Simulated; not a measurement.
# RbCuBr2 (invented, CuAu-ordered zincblende type): band edges against volume, part 2 of 4

Wanted: the band edges of RbCuBr2 (invented, CuAu-ordered zincblende type) over a range of volumes. The cell was relaxed beforehand at this level; its volume lies 14.5 % under that of the starting entry.

DFT PBEsol, scalar-relativistic, plane waves, PAW.

So far, gap (eV): step 3 (curvature at the band edges) 1.08.

### Step 5. Band mesh and path, V/V0 1.06

A mesh of 10×10×6 points at fixed density shows where the extrema lie and feeds the interpolation.

input.yaml

```yaml
crystal:
  lattice:
    - [4.5249472706, 0.0, 0.0]
    - [0.0, 4.5249472706, 0.0]
    - [0.0, 0.0, 6.9974901089]
  atoms:
    - { symbol: Rb, position: [0.0, 0.0, 0.0] }
    - { symbol: Cu, position: [0.5, 0.5, 0.5] }
    - { symbol: Br, position: [0.0, 0.5, 0.3431808072] }
    - { symbol: Br, position: [0.5, 0.0, 0.6568191928] }
kpoints:
  mp_grid: { grid: [6, 6, 4] }
  band_path:
    path:
      - [[0.0, 0.0, 0.0], [0.0, 0.5, 0.0], [0.5, 0.5, 0.0], [0.0, 0.0, 0.0], [0.0, 0.0, 0.5], [0.0, 0.5, 0.5], [0.5, 0.5, 0.5], [0.0, 0.0, 0.5]]
      - [[0.0, 0.5, 0.0], [0.0, 0.5, 0.5]]
      - [[0.5, 0.5, 0.0], [0.5, 0.5, 0.5]]
    npoints: 8
hamiltonian:
  xc: pbesol
scf:
  occupations: { method: gaussian, width: 0.01 }
  n_extra_bands: 10
output:
  eigenvalues: true
  boltztrap: { nscf_kmesh: [10, 10, 6] }
checkpoint:
  read: start.run
  write: ck
  compress: false
  write_wavefunctions: false
  write_every: 100000
```

On the command line:

```console
$ dft run input.yaml --threads 4 --pin off --max-ram 8192MiB --backend cpu --events-out ev --progress --plain --runs-dir out
```

Numbers of over 12 decimals in the logs are rounded to 6 here.

What it wrote:

```text
[...]
Crystal: 4 atoms, lattice volume = 143.275 Å³
Basis set: ecut = 420 eV, 2815 PW (Γ)
Bands: 31, of which v1, the nominal top of the filled ones, is band 21 counted from 1 (20 counted from 0)
Symmetry: 8 space group operations
[...]
k-points: 30 of 144 (time reversal used)
[...]
SCF iter   3: F=-15282.062722 eV  HF=-15282.062722 eV  |F-HF|=2.48e-8  |Δ(HF+E_count)|=   6.04e-9  Δρ=9.77e-7  dr2=2.68e-9  ethr=2.57e-11  ⟨swp⟩=1.0  Hψ=2458  notcnv=0
SCF 1 converged in 3 iterations: F = -15282.062722 eV  dr2 = 2.68e-9
[...]
SCF converged after 3 iterations
Free energy (F): -15282.062722 eV
[...]
Internal energy: -15282.062722 eV  (E = F + TS)
E sigma→0 (E₀):  -15282.062722 eV
Fermi energy:    4.053723 eV
[...]
--- Band table (eV; the first three rows and the last of 30) ---
  k-point 0: bands = [... 17 lower, 2.6987, 3.3709, 3.3709, 3.4262, 4.5659, 6.6680, 7.6560, 8.1630, ... 6 higher]
  k-point 1: bands = [... 17 lower, 2.6915, 3.3479, 3.3836, 3.3836, 4.9993, 6.7318, 7.4580, 8.3038, ... 6 higher]
  k-point 2: bands = [... 17 lower, 2.6848, 3.2971, 3.3964, 3.3964, 5.6962, 6.2365, 7.7084, 8.3425, ... 6 higher]
  k-point 29: bands = [... 17 lower, 2.5217, 2.5217, 3.0233, 3.0694, 7.4597, 7.7378, 7.7378, 9.1808, ... 6 higher]
```

The job ended after 5.3 s (4 threads of Intel Xeon 6975P-C (Granite Rapids), shared host; peak memory 0.58 GiB).

This step gave:

| Property | Result |
| --- | --- |
| free energy | -15282.0627 eV |
| energy per atom | -3820.5157 eV |
| direct gap on the ground-state mesh | 1.140 eV |

The electronic bands at the labelled points (eV, zero at the Fermi level of the run; v1 is the highest filled band, c1 the lowest empty one):

```tsv
point	v4	v3	v2	v1	c1	c2	c3	c4
Γ	-1.35	-0.68	-0.68	-0.63	0.51	2.61	3.60	4.11
halfway	-1.35	-1.15	-0.76	-0.57	1.47	3.06	3.83	4.73
X	-1.35	-1.12	-0.91	-0.61	2.37	3.25	3.69	5.29
halfway	-1.45	-1.33	-1.09	-0.74	3.22	3.48	3.73	4.57
M	-1.53	-1.53	-1.04	-0.96	2.90	3.73	3.73	5.64
halfway	-1.35	-1.25	-1.06	-0.60	2.31	3.81	3.83	4.89
Γ	-1.35	-0.68	-0.68	-0.63	0.51	2.61	3.60	4.11
halfway	-1.36	-0.71	-0.67	-0.67	0.95	2.68	3.40	4.25
Z	-1.37	-0.76	-0.66	-0.66	1.64	2.18	3.65	4.29
halfway	-1.35	-1.13	-0.74	-0.59	2.00	2.74	3.98	4.63
R	-1.35	-1.11	-0.91	-0.62	2.03	3.61	4.32	4.77
halfway	-1.45	-1.33	-1.04	-0.78	3.07	3.99	4.15	4.50
A	-1.53	-1.53	-1.03	-0.98	3.41	3.68	3.68	5.13
halfway	-1.35	-1.25	-1.01	-0.63	2.76	3.25	4.26	4.71
Z	-1.37	-0.76	-0.66	-0.66	1.64	2.18	3.65	4.29
jump to X	-1.35	-1.12	-0.91	-0.61	2.37	3.25	3.69	5.29
halfway	-1.35	-1.12	-0.91	-0.61	2.18	3.42	4.00	4.98
R	-1.35	-1.11	-0.91	-0.62	2.03	3.61	4.32	4.77
jump to M	-1.53	-1.53	-1.04	-0.96	2.90	3.73	3.73	5.64
halfway	-1.53	-1.53	-1.01	-0.99	3.13	3.71	3.71	5.40
A	-1.53	-1.53	-1.03	-0.98	3.41	3.68	3.68	5.13
```

The path shows an indirect gap of 1.02 eV (valence top between M and Γ, conduction bottom at Γ). The least direct gap is 1.14 eV.

### Step 6. Curvature at the band edges, V/V0 1.06

input.yaml, the sections that differ from step 5:

```yaml
kpoints:
  mp_grid: { grid: [6, 6, 4] }
output:
  eigenvalues: true
  eigenstates:
    kpoints:
      - [0.0, 0.0, 0.0]
      - [0.005761342, 0.0, 0.0]
      - [0.0, 0.005761342, 0.0]
      - [0.0, 0.0, 0.008909481]
      - [0.004073884, 0.004073884, 0.0]
      - [0.004073884, -0.004073884, 0.0]
      - [0.004073884, 0.0, 0.006299955]
      - [0.004073884, 0.0, -0.006299955]
      [... 98 more points cut here ...]
# crystal, hamiltonian, scf, checkpoint: as in step 5
```

What it wrote:

```text
[...]
Crystal: 4 atoms, lattice volume = 143.275 Å³
Basis set: ecut = 420 eV, 2815 PW (Γ)
Bands: 31, of which v1, the nominal top of the filled ones, is band 21 counted from 1 (20 counted from 0)
Symmetry: 8 space group operations
[...]
k-points: 30 of 144 (time reversal used)
[...]
--- Band table (eV; the first three rows and the last of 30) ---
  k-point 0: bands = [... 17 lower, 2.6987, 3.3709, 3.3709, 3.4262, 4.5659, 6.6680, 7.6560, 8.1630, ... 6 higher]
  k-point 1: bands = [... 17 lower, 2.6915, 3.3479, 3.3836, 3.3836, 4.9993, 6.7318, 7.4580, 8.3038, ... 6 higher]
  k-point 2: bands = [... 17 lower, 2.6848, 3.2971, 3.3964, 3.3964, 5.6962, 6.2365, 7.7084, 8.3425, ... 6 higher]
  k-point 29: bands = [... 17 lower, 2.5217, 2.5217, 3.0233, 3.0694, 7.4597, 7.7378, 7.7378, 9.1808, ... 6 higher]
[key lines of the parts left out:]
SCF converged after 3 iterations
Free energy (F): -15282.062722 eV
Fermi energy:    4.053723 eV
```

Run time: 4.7 s. Hardware: 4 threads; peak memory 0.61 GiB; 18 s of CPU time.

Principal masses from central differences at 0.008 and 0.03 1/Å; none where several bands meet, where no mass tensor could be fitted or where the gap at the point is too small for a parabola. Band extrema:

```tsv
band	point	k1	k2	k3	valleys in the zone	degeneracy	E - E_VBM (eV)	direct gap there (eV)	m1 (m_e)	m2 (m_e)	m3 (m_e)	DOS mass of one valley (m_e)	conductivity mass (m_e)	non-parabolicity (1/eV)
conduction	Γ	0	0	0	1	1	1.016	1.14	0.307	0.307	0.378	0.329	0.328	-
valence	Γ-M 0.27	0.1355	0.1355	0	4	1	0	1.722	1.73	2.25	6.6	2.95	2.56	-
```

At V/V0 = 1.06 the gap is 1.02 eV, from Γ–M at 0.27 to Γ, against 1.08 eV (Γ–M at 0.22 to Γ) at 1.

### Step 7. Another volume, V/V0 1.03

The next volume of the series.

The cell differs from the one that the last finished run ended in (a 4.525 → 4.437 Å, b 4.525 → 4.437 Å, c 6.997 → 7.072 Å).

input.yaml

```yaml
crystal:
  lattice:
    - [4.4369495506, 0.0, 0.0]
    - [0.0, 4.4369495506, 0.0]
    - [0.0, 0.0, 7.0718284474]
  atoms:
    - { symbol: Rb, position: [0.0, 0.0, 0.0] }
    - { symbol: Cu, position: [0.5, 0.5, 0.5] }
    - { symbol: Br, position: [0.0, 0.5, 0.3381170566] }
    - { symbol: Br, position: [0.5, 0.0, 0.6618829434] }
kpoints:
  mp_grid: { grid: [6, 6, 4] }
hamiltonian:
  xc: pbesol
scf:
  occupations: { method: gaussian, width: 0.02 }
output:
  forces: true
  stress: true
  eigenvalues: true
relax:
  adjacent_minimum: "off"
  f_tol: 0.001
  max_steps: 60
  cell: { stress_tol: 0.02, fix: [volume] }
```

What it wrote:

```text
[...]
Crystal: 4 atoms, lattice volume = 139.220 Å³
Basis set: ecut = 420 eV, 2727 PW (Γ), exchange–correlation on 60×60×96 points (8 copies of the dense FFT grid, shifted against one another)
Bands: 26, of which v1, the nominal top of the filled ones, is band 21 counted from 1 (20 counted from 0)
Symmetry: 8 space group operations
[...]
k-points: 30 of 144 (time reversal used)
[...]
--- Relaxed structure (5 steps of the walk, 5 accepted, 1 SCFs on fresh bases) ---
[...]
cell:  # Å, volume = 139.2197 Å³
    - [4.460927, 0, 3.309701096804663e-18]
    - [0, 4.460927, 0]
    - [5.275164412362791e-18, 0, 6.996010]
  atoms:
    - { symbol: Rb, position: [0, 0, 0] }
    - { symbol: Cu, position: [0.5, 0.5, 0.5] }
    - { symbol: Br, position: [-1.1442076486010247e-19, 0.5, 0.340704] }
    - { symbol: Br, position: [0.5, 0, 0.659296] }
[key lines of the parts left out:]
SCF converged after 7 iterations
Free energy (F): -15282.084077 eV
Fermi energy:    4.296897 eV
P = ⅓ Tr σ = -0.5959 GPa (-5.959 kbar)
```

It took 8.1 s on 4 threads; peak memory 0.52 GiB; 30 s of CPU time.

Step by step:

```tsv
step	energy less that of the first step (eV)	largest force component (eV/Å)	pressure (GPa)	volume (Å³)
1	0.0000	0.0411	-0.67	139.22
2	-0.0006	0.0097	-0.64	139.22
3	-0.0008	0.0074	-0.61	139.22
4	-0.0010	0.0093	-0.60	139.22
5	-0.0010	0.0001	-0.60	139.22
6*	-0.0010	0.0000	-0.60	139.22
```

Relaxation steps marked * repeat the geometry before them on a plane-wave basis chosen anew for their cell, so energy and pressure can jump there.

Forces are held to the 8 operations that the run works with; a distortion that breaks them can't arise in this run.

```tsv
conventional cell, symmetrised	before	after	change
a (Å)	4.437	4.461	+0.5 %
b (Å)	4.437	4.461	+0.5 %
c (Å)	7.072	6.996	-1.1 %
volume (Å³/atom)	34.80	34.80	+0.0 %
```

The atoms that moved most (Å, as changes of fractional coordinates times the final cell):

```tsv
atom	dx	dy	dz	length
Br4	0.000	0.000	-0.018	0.018
Br3	0.000	0.000	0.018	0.018
```

Final coordinates:

```xyz
4
Lattice="4.4609 0.0000 0.0000 0.0000 4.4609 0.0000 0.0000 0.0000 6.9960" Properties=species:S:1:pos:R:3 pbc="T T T"
Rb    0.0000    0.0000    0.0000
Cu    2.2305    2.2305    3.4980
Br    0.0000    2.2305    2.3836
Br    2.2305    0.0000    4.6124
```

The relaxation ends with a largest force component of 2.5e-5 eV/Å.

### Step 8. Band mesh and path, V/V0 1.03

input.yaml

```yaml
crystal:
  lattice:
    - [4.4609271093, 0.0, 0.0]
    - [0.0, 4.4609271093, 0.0]
    - [0.0, 0.0, 6.9960103632]
  atoms:
    - { symbol: Rb, position: [0.0, 0.0, 0.0] }
    - { symbol: Cu, position: [0.5, 0.5, 0.5] }
    - { symbol: Br, position: [0.0, 0.5, 0.3407035262] }
    - { symbol: Br, position: [0.5, 0.0, 0.6592964738] }
kpoints:
  mp_grid: { grid: [6, 6, 4] }
  band_path:
    path:
      - [[0.0, 0.0, 0.0], [0.0, 0.5, 0.0], [0.5, 0.5, 0.0], [0.0, 0.0, 0.0], [0.0, 0.0, 0.5], [0.0, 0.5, 0.5], [0.5, 0.5, 0.5], [0.0, 0.0, 0.5]]
      - [[0.0, 0.5, 0.0], [0.0, 0.5, 0.5]]
      - [[0.5, 0.5, 0.0], [0.5, 0.5, 0.5]]
    npoints: 8
hamiltonian:
  xc: pbesol
scf:
  occupations: { method: gaussian, width: 0.01 }
  n_extra_bands: 10
output:
  eigenvalues: true
  boltztrap: { nscf_kmesh: [10, 10, 6] }
checkpoint:
  read: start.run
  write: ck
  compress: false
  write_wavefunctions: false
  write_every: 100000
```

What it wrote:

```text
[...]
Crystal: 4 atoms, lattice volume = 139.220 Å³
Basis set: ecut = 420 eV, 2735 PW (Γ)
Bands: 31, of which v1, the nominal top of the filled ones, is band 21 counted from 1 (20 counted from 0)
Symmetry: 8 space group operations
[...]
k-points: 30 of 144 (time reversal used)
[...]
--- Band table (eV; the first three rows and the last of 30) ---
  k-point 0: bands = [... 17 lower, 2.8992, 3.6231, 3.6231, 3.6760, 4.8298, 6.8523, 8.0150, 8.3767, ... 6 higher]
  k-point 1: bands = [... 17 lower, 2.8914, 3.5897, 3.6380, 3.6380, 5.2813, 6.9569, 7.7208, 8.5457, ... 6 higher]
  k-point 2: bands = [... 17 lower, 2.8842, 3.5344, 3.6530, 3.6530, 6.0373, 6.4695, 7.8776, 8.5580, ... 6 higher]
  k-point 29: bands = [... 17 lower, 2.7146, 2.7146, 3.1990, 3.2860, 7.6686, 7.9412, 7.9412, 9.4595, ... 6 higher]
[key lines of the parts left out:]
SCF converged after 3 iterations
Free energy (F): -15282.084313 eV
Fermi energy:    4.297095 eV
```

Wall time 5 s (4 threads); peak memory 0.57 GiB.

The electronic bands at the labelled points (eV, zero at the Fermi level of the run; v1 is the highest filled band, c1 the lowest empty one):

```tsv
point	v4	v3	v2	v1	c1	c2	c3	c4
Γ	-1.40	-0.67	-0.67	-0.62	0.53	2.56	3.72	4.08
halfway	-1.39	-1.15	-0.75	-0.58	1.50	3.08	3.89	4.76
X	-1.38	-1.15	-0.92	-0.63	2.43	3.27	3.73	5.34
halfway	-1.49	-1.35	-1.12	-0.79	3.17	3.50	3.84	4.59
M	-1.58	-1.58	-1.07	-1.02	2.81	3.73	3.73	5.79
halfway	-1.39	-1.26	-1.07	-0.64	2.36	3.85	3.85	4.92
Γ	-1.40	-0.67	-0.67	-0.62	0.53	2.56	3.72	4.08
halfway	-1.41	-0.71	-0.66	-0.66	0.98	2.66	3.42	4.25
Z	-1.41	-0.76	-0.64	-0.64	1.74	2.17	3.58	4.26
halfway	-1.39	-1.13	-0.73	-0.60	2.03	2.80	3.96	4.61
R	-1.37	-1.15	-0.91	-0.64	2.08	3.63	4.38	4.77
halfway	-1.49	-1.35	-1.07	-0.84	3.10	3.97	4.15	4.57
A	-1.58	-1.58	-1.10	-1.01	3.37	3.64	3.64	5.16
halfway	-1.38	-1.26	-1.02	-0.67	2.77	3.35	4.26	4.71
Z	-1.41	-0.76	-0.64	-0.64	1.74	2.17	3.58	4.26
jump to X	-1.38	-1.15	-0.92	-0.63	2.43	3.27	3.73	5.34
halfway	-1.37	-1.15	-0.91	-0.63	2.23	3.44	4.05	5.00
R	-1.37	-1.15	-0.91	-0.64	2.08	3.63	4.38	4.77
jump to M	-1.58	-1.58	-1.07	-1.02	2.81	3.73	3.73	5.79
halfway	-1.58	-1.58	-1.06	-1.04	3.06	3.69	3.69	5.50
A	-1.58	-1.58	-1.10	-1.01	3.37	3.64	3.64	5.16
```

The path shows an indirect gap of 1.05 eV (valence top between M and Γ, conduction bottom at Γ). The least direct gap is 1.15 eV.

### Step 9. Curvature at the band edges, V/V0 1.03

input.yaml, the sections that differ from step 8:

```yaml
kpoints:
  mp_grid: { grid: [6, 6, 4] }
output:
  eigenvalues: true
  eigenstates:
    kpoints:
      - [0.0, 0.0, 0.0]
      - [0.005679829, 0.0, 0.0]
      - [0.0, 0.005679829, 0.0]
      - [0.0, 0.0, 0.008907597]
      - [0.004016245, 0.004016245, 0.0]
      - [0.004016245, -0.004016245, 0.0]
      - [0.004016245, 0.0, 0.006298622]
      - [0.004016245, 0.0, -0.006298622]
      [... 98 more points cut here ...]
# crystal, hamiltonian, scf, checkpoint: as in step 8
```

What it wrote:

```text
[...]
Crystal: 4 atoms, lattice volume = 139.220 Å³
Basis set: ecut = 420 eV, 2735 PW (Γ)
Bands: 31, of which v1, the nominal top of the filled ones, is band 21 counted from 1 (20 counted from 0)
Symmetry: 8 space group operations
[...]
k-points: 30 of 144 (time reversal used)
[...]
--- Band table (eV; the first three rows and the last of 30) ---
  k-point 0: bands = [... 17 lower, 2.8992, 3.6231, 3.6231, 3.6760, 4.8298, 6.8523, 8.0150, 8.3767, ... 6 higher]
  k-point 1: bands = [... 17 lower, 2.8914, 3.5897, 3.6380, 3.6380, 5.2813, 6.9569, 7.7208, 8.5457, ... 6 higher]
  k-point 2: bands = [... 17 lower, 2.8842, 3.5344, 3.6530, 3.6530, 6.0373, 6.4695, 7.8776, 8.5580, ... 6 higher]
  k-point 29: bands = [... 17 lower, 2.7146, 2.7146, 3.1990, 3.2860, 7.6686, 7.9412, 7.9412, 9.4595, ... 6 higher]
[key lines of the parts left out:]
SCF converged after 3 iterations
Free energy (F): -15282.084313 eV
Fermi energy:    4.297095 eV
```

Wall time 4.5 s (4 threads); peak memory 0.6 GiB.

Principal masses from central differences at 0.008 and 0.03 1/Å; none where several bands meet, where no mass tensor could be fitted or where the gap at the point is too small for a parabola. Band extrema:

```tsv
band	point	k1	k2	k3	valleys in the zone	degeneracy	E - E_VBM (eV)	direct gap there (eV)	m1 (m_e)	m2 (m_e)	m3 (m_e)	DOS mass of one valley (m_e)	conductivity mass (m_e)	non-parabolicity (1/eV)
conduction	Γ	0	0	0	1	1	1.049	1.154	0.306	0.306	0.362	0.324	0.323	-
valence	Γ-M 0.25	0.1225	0.1225	0	4	1	0	1.661	1.71	2.21	5.38	2.73	2.45	-
```

At V/V0 = 1.03 the gap is 1.05 eV, from Γ–M at 0.25 to Γ, against 1.02 eV (Γ–M at 0.27 to Γ) at 1.06.

### Step 10. Another volume, V/V0 0.97

The next volume of the series.

The cell differs from the one that the last finished run ended in (a 4.461 → 4.349 Å, b 4.461 → 4.349 Å, c 6.996 → 6.932 Å).

input.yaml

```yaml
crystal:
  lattice:
    - [4.3490659544, 0.0, 0.0]
    - [0.0, 4.3490659544, 0.0]
    - [0.0, 0.0, 6.9317552489]
  atoms:
    - { symbol: Rb, position: [0.0, 0.0, 0.0] }
    - { symbol: Cu, position: [0.5, 0.5, 0.5] }
    - { symbol: Br, position: [0.0, 0.5, 0.3381170566] }
    - { symbol: Br, position: [0.5, 0.0, 0.6618829434] }
kpoints:
  mp_grid: { grid: [6, 6, 4] }
hamiltonian:
  xc: pbesol
scf:
  occupations: { method: gaussian, width: 0.02 }
output:
  forces: true
  stress: true
  eigenvalues: true
relax:
  adjacent_minimum: "off"
  f_tol: 0.001
  max_steps: 60
  cell: { stress_tol: 0.02, fix: [volume] }
```

What it wrote:

```text
[...]
Crystal: 4 atoms, lattice volume = 131.110 Å³
Basis set: ecut = 420 eV, 2583 PW (Γ), exchange–correlation on 60×60×96 points (8 copies of the dense FFT grid, shifted against one another)
Bands: 26, of which v1, the nominal top of the filled ones, is band 21 counted from 1 (20 counted from 0)
Symmetry: 8 space group operations
[...]
k-points: 30 of 144 (time reversal used)
[...]
--- Relaxed structure (6 steps of the walk, 6 accepted, 1 SCFs on fresh bases) ---
[...]
cell:  # Å, volume = 131.1098 Å³
    - [4.317587, 0, 0]
    - [0, 4.317587, 0.0]
    - [0, 0.0, 7.033202]
  atoms:
    - { symbol: Rb, position: [0, 0, 0] }
    - { symbol: Cu, position: [0.5, 0.5, 0.5] }
    - { symbol: Br, position: [0, 0.5, 0.335198] }
    - { symbol: Br, position: [0.5, 0, 0.664802] }
[key lines of the parts left out:]
SCF converged after 8 iterations
Free energy (F): -15282.083355 eV
Fermi energy:    4.826092 eV
P = ⅓ Tr σ = 0.6787 GPa (6.787 kbar)
```

The job ended after 9.9 s (4 threads; peak memory 0.54 GiB).

Step by step:

```tsv
step	energy less that of the first step (eV)	largest force component (eV/Å)	pressure (GPa)	volume (Å³)
1	0.0000	0.0491	0.80	131.11
2	-0.0007	0.0103	0.76	131.11
3	-0.0012	0.0137	0.72	131.11
4	-0.0014	0.0167	0.68	131.11
5	-0.0015	0.0058	0.69	131.11
6	-0.0015	0.0001	0.68	131.11
7*	-0.0015	0.0002	0.68	131.11
```

Relaxation steps marked * repeat the geometry before them on a plane-wave basis chosen anew for their cell, so energy and pressure can jump there.

Forces are held to the 8 operations that the run works with; a distortion that breaks them can't arise in this run.

```tsv
conventional cell, symmetrised	before	after	change
a (Å)	4.349	4.318	-0.7 %
b (Å)	4.349	4.318	-0.7 %
c (Å)	6.932	7.033	+1.5 %
volume (Å³/atom)	32.78	32.78	-0.0 %
```

The atoms that moved most (Å, as changes of fractional coordinates times the final cell):

```tsv
atom	dx	dy	dz	length
Br3	0.000	0.000	-0.021	0.021
Br4	0.000	0.000	0.021	0.021
```

The relaxed structure:

```cif
data_structure
_symmetry_space_group_name_H-M 'P 1'
_symmetry_Int_Tables_number 1
_cell_length_a 4.3176
_cell_length_b 4.3176
_cell_length_c 7.0332
_cell_angle_alpha 90.000
_cell_angle_beta 90.000
_cell_angle_gamma 90.000
_cell_volume 131.11
loop_
_atom_site_label
_atom_site_type_symbol
_atom_site_fract_x
_atom_site_fract_y
_atom_site_fract_z
_atom_site_occupancy
Rb1 Rb 0.00000 0.00000 0.00000 1
Cu2 Cu 0.50000 0.50000 0.50000 1
Br3 Br 0.00000 0.50000 0.33520 1
Br4 Br 0.50000 0.00000 0.66480 1
```

The relaxation ends with a largest force component of 1.5e-4 eV/Å.

### Step 11. Band mesh and path, V/V0 0.97

input.yaml

```yaml
crystal:
  lattice:
    - [4.3175866408, 0.0, 0.0]
    - [0.0, 4.3175866408, 0.0]
    - [0.0, 0.0, 7.0332019057]
  atoms:
    - { symbol: Rb, position: [0.0, 0.0, 0.0] }
    - { symbol: Cu, position: [0.5, 0.5, 0.5] }
    - { symbol: Br, position: [0.0, 0.5, 0.3351983531] }
    - { symbol: Br, position: [0.5, 0.0, 0.6648016469] }
kpoints:
  mp_grid: { grid: [6, 6, 4] }
  band_path:
    path:
      - [[0.0, 0.0, 0.0], [0.0, 0.5, 0.0], [0.5, 0.5, 0.0], [0.0, 0.0, 0.0], [0.0, 0.0, 0.5], [0.0, 0.5, 0.5], [0.5, 0.5, 0.5], [0.0, 0.0, 0.5]]
      - [[0.0, 0.5, 0.0], [0.0, 0.5, 0.5]]
      - [[0.5, 0.5, 0.0], [0.5, 0.5, 0.5]]
    npoints: 8
hamiltonian:
  xc: pbesol
scf:
  occupations: { method: gaussian, width: 0.01 }
  n_extra_bands: 10
output:
  eigenvalues: true
  boltztrap: { nscf_kmesh: [10, 10, 6] }
checkpoint:
  read: start.run
  write: ck
  compress: false
  write_wavefunctions: false
  write_every: 100000
```

What it wrote:

```text
[...]
Crystal: 4 atoms, lattice volume = 131.110 Å³
Basis set: ecut = 420 eV, 2559 PW (Γ)
Bands: 31, of which v1, the nominal top of the filled ones, is band 21 counted from 1 (20 counted from 0)
Symmetry: 8 space group operations
[...]
k-points: 30 of 144 (time reversal used)
[...]
--- Band table (eV; the first three rows and the last of 30) ---
  k-point 0: bands = [... 17 lower, 3.3384, 4.1880, 4.1880, 4.2227, 5.3992, 7.2741, 8.7505, 8.8945, ... 6 higher]
  k-point 1: bands = [... 17 lower, 3.3303, 4.1180, 4.2084, 4.2084, 5.8848, 7.4317, 8.2866, 9.1083, ... 6 higher]
  k-point 2: bands = [... 17 lower, 3.3225, 4.0517, 4.2289, 4.2289, 6.7886, 6.9500, 8.2542, 8.9926, ... 6 higher]
  k-point 29: bands = [... 17 lower, 3.1495, 3.1495, 3.5835, 3.7657, 8.0723, 8.3708, 8.3708, 9.9838, ... 6 higher]
[key lines of the parts left out:]
SCF converged after 3 iterations
Free energy (F): -15282.083419 eV
Fermi energy:    4.826145 eV
```

Elapsed: 4.8 s, on 4 threads; peak memory 0.56 GiB.

(Part 2 of 4 ends here.)

[Launcher and loader lines and one remark on files are left out of these logs.]

[Logs are printed without paths, hosts, clocks, repeated set-up lines and the standing remarks that a program may print on its own settings, such as how far it seeks lower states.]

[Hosts, paths, dates, database ids (printed as entryN), source tags and the programs' standing remarks are cut or masked in the printed files.]
